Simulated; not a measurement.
## 2H-WSSe 5 layers, 2H (AA'): dipole of the cell against applied field, fitted and tested on a withheld row

System: 2H-WSSe 5 layers, 2H (AA'), 5 Se, 5 W and 5 S in the cell. Cell as run: a = 3.216, b = 3.216, c = 46.177 Å, angles 90.0, 90.0, 120.0°, 15 atoms. From the study “5-layer 2H-WSSe (2H stacking) in a perpendicular field”.

Method: plane-wave DFT, PBE-D3(BJ), built-in PAW; response to a field along the normal, atoms held. The program's warnings: xc potential rough in thin density. There is no gap over 0.03 eV, with or without the field. The main runs have no spin polarisation; a magnetic state could lie lower and would change these results. Spin-orbit coupling is left out, which matters for the bands of elements this heavy.

Computed values, one withheld:

| applied field (V/Å) | dipole of the cell (e·Å) |
| --- | --- |
| -0.1 | -0.2619 |
| 0 | -0.1131 |
| 0.1 | 0.0361 |
| 0.2 | ? |
| 0.3 | 0.3352 |

Q: What dipole of the cell should the row at applied field = 0.2 V/Å hold? Fit a suitable law to the other rows.

**Law.** In a weak field the induced dipole is proportional to the field, so the points should lie on a straight line whose intercept is the permanent dipole. In symbols, p = c0 + c1 F, with dipole of the cell in e·Å.

**Fit.** Least squares on 4 rows: the means are 0.075 for F and -9.2500e-4 for the value; the sums about the means are Sxx = 0.0875 and Sxy = 0.130637. So c1 = Sxy/Sxx = 1.493 and c0 = -9.2500e-4 − c1 × 0.075 = -0.1129.

| applied field (V/Å) | computed | fit | computed − fit |
| --- | --- | --- | --- |
| -0.1 | -0.2619 | -0.26220 | 0.00030 |
| 0 | -0.1131 | -0.11290 | -0.00020 |
| 0.1 | 0.0361 | 0.03640 | -0.00030 |
| 0.3 | 0.3352 | 0.33500 | 0.00020 |

The slope, 1.49 e Å²/V, is the response of the cell; times 14.40 eV Å it is a polarisability volume α of 21.5 Å³. Over the cell's area of 8.96 Å², 4πα/A = 30.2 Å, which in a slab model is d (1 − 1/ε).

**Prediction.** At applied field = 0.2 V/Å the law predicts 0.18570 e·Å. The computed value is 0.1856 e·Å, 0.00010 below the prediction (0.1 % of it). The row lies between fitted rows, so this is an interpolation. The miss is smaller than the rms residual of the fit, 0.00025.

Wall times in the study that this comes from, which may hold more runs than are used here (PBE-D3(BJ), WSeS, 15 atoms, k-mesh 18×18×1, cutoff 420 eV), all on 4 threads of Arm Neoverse V1, shared host:

| run | runs | wall time |
| --- | --- | --- |
| SCF, bands and DOS | 1 | 3 min |
| SCF and bands | 4 | 3.2 to 3.9 min each |

[Hosts, paths, dates, database ids (printed as entryN), source tags and the programs' standing remarks are cut or masked in the printed files.]

[Maps of the electrostatic potential energy from the program leave out the sawtooth potential of an applied field or a dipole correction, so their vacuum need not be flat; planar profiles and work functions include it.]
